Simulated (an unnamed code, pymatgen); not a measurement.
**Diffraction from Li2TiBr4 with vacancies on the Ti site 3**

Space group Cmmm (no. 65), a = 7.8245 Å, b = 10.8456 Å, c = 3.5704 Å.

| site | atom | x | y | z |
| --- | --- | --- | --- | --- |
| 4i | Br | 1/2 | 0.2574 | 0 |
| 4h | Br | 0.2454 | 0 | 1/2 |
| 2a | Ti | 0 | 0 | 0 |
| 4f | Li | 1/4 | 1/4 | 1/2 |

The structure is made up (other elements in a known structure type) and was relaxed with DFT (PBEsol) in that symmetry; it need not be stable.

The pattern is calculated, not measured: kinematic powder X-ray diffraction, neutral independent atoms without anomalous dispersion, Lorentz-polarisation factor of an unpolarised beam without monochromator (pymatgen; isotropic B of 0.74 Å² (Br), 0.93 Å² (Ti) and 1.46 Å² (Li)).

Radiation: X-rays of λ = 0.7293 Å; lines of intensity 0.1 or more. Sites are counted in the order of the table. The series: vacancies on the Ti site 3. At x = 0.3 the mixed sites hold 0.7 Ti (multiplicity 2), and the other members scale with x.

Line positions don't change along the series; relative intensities do.

```csv
2θ (°),hkl,x = 0,0.05,0.15,0.3
6.59,110,22.4,20.9,18.0,13.9
7.71,020,3.0,2.7,2.1,1.2
10.70,200,1.4,1.2,0.9,0.6
11.72,001,1.1,0.9,0.7,0.4
12.76,130,1.1,0.9,0.7,0.3
13.20,220,80.5,82.9,88.0,96.2
13.46,111,5.4,5.0,4.1,3.0
14.05,021,68.5,70.6,75.0,81.9
15.46,040,53.3,53.3,53.3,53.3
15.89,201,100.0,100.0,100.0,100.0
16.54,310,1.0,0.9,0.7,0.5
17.36,131,0.4,0.3,0.2,<0.1
17.69,221,1.4,1.2,0.9,0.6
18.84,240,0.5,0.4,0.3,0.2
19.44,041,0.4,0.4,0.3,0.2
20.09,150,2.7,2.6,2.4,2.1
20.32,311,3.1,2.9,2.6,2.1
21.49,400,20.7,20.7,20.7,20.7
22.24,241,73.5,73.5,73.6,73.7
22.86,420,0.3,0.2,0.2,0.1
23.12,331,0.6,0.5,0.4,0.3
23.28,060,0.2,0.2,0.1,<0.1
23.32,151,2.7,2.5,2.3,2.0
23.57,002,15.6,15.6,15.6,15.6
24.50,112,1.2,1.1,1.0,0.8
24.55,401,0.2,0.2,0.2,0.1
24.84,022,0.2,0.2,0.2,<0.1
```

Among lines that reach an intensity of 2 and stay in both lists, at x = 0.3 220 rises most in proportion (80.5 to 96.2) and 020 falls most (3.0 to 1.2). Each list is scaled to its own strongest line, so a change of that line moves all others; ratios of lines are what counts.

The same ends with neutrons of λ = 1.594 Å (isotropic B of 0.9 Å² (Br), 0.96 Å² (Ti) and 1.59 Å² (Li)), 2θ from 5° to 55°, the lines of either list (24 at most); a dash means under 0.1:

```csv
2θ (°),hkl,x = 0,0.3
14.43,110,2.0,0.7
16.90,020,-,0.3
23.51,200,-,0.1
25.80,001,-,0.1
28.11,130,2.2,1.5
29.10,220,100.0,100.0
29.68,111,1.7,0.8
31.00,021,88.3,88.3
34.19,040,12.2,14.3
35.18,201,23.5,27.6
36.64,310,0.8,0.5
38.52,131,3.2,2.3
39.27,221,-,0.2
44.27,330,1.6,1.2
45.35,311,0.2,-
48.09,400,6.4,7.5
49.87,241,23.5,27.6
51.95,331,0.9,0.6
53.03,002,5.4,6.3
```

Wall times in the study that this comes from, which may hold more runs than are used here (Li2TiBr4), all on 4 threads of AMD EPYC 7B13 (Zen 3), shared host:

| program | run | level | atoms | k-mesh | cutoff | runs | wall time |
| --- | --- | --- | --- | --- | --- | --- | --- |
| pymatgen | X-ray powder pattern | – | – | – | – | 3 | 1.3 s each |
| pymatgen | neutron powder pattern | – | – | – | – | 2 | 1.3 s each |
| unnamed code | cell relaxation | PBEsol | 7 | 4×4×7 | 420 eV | 1 | 11 s |

[Logs are printed without paths, hosts, clocks, repeated set-up lines and the standing remarks that a program may print on its own settings, such as how far it seeks lower states.]

[A formula made up here can match a known compound.]
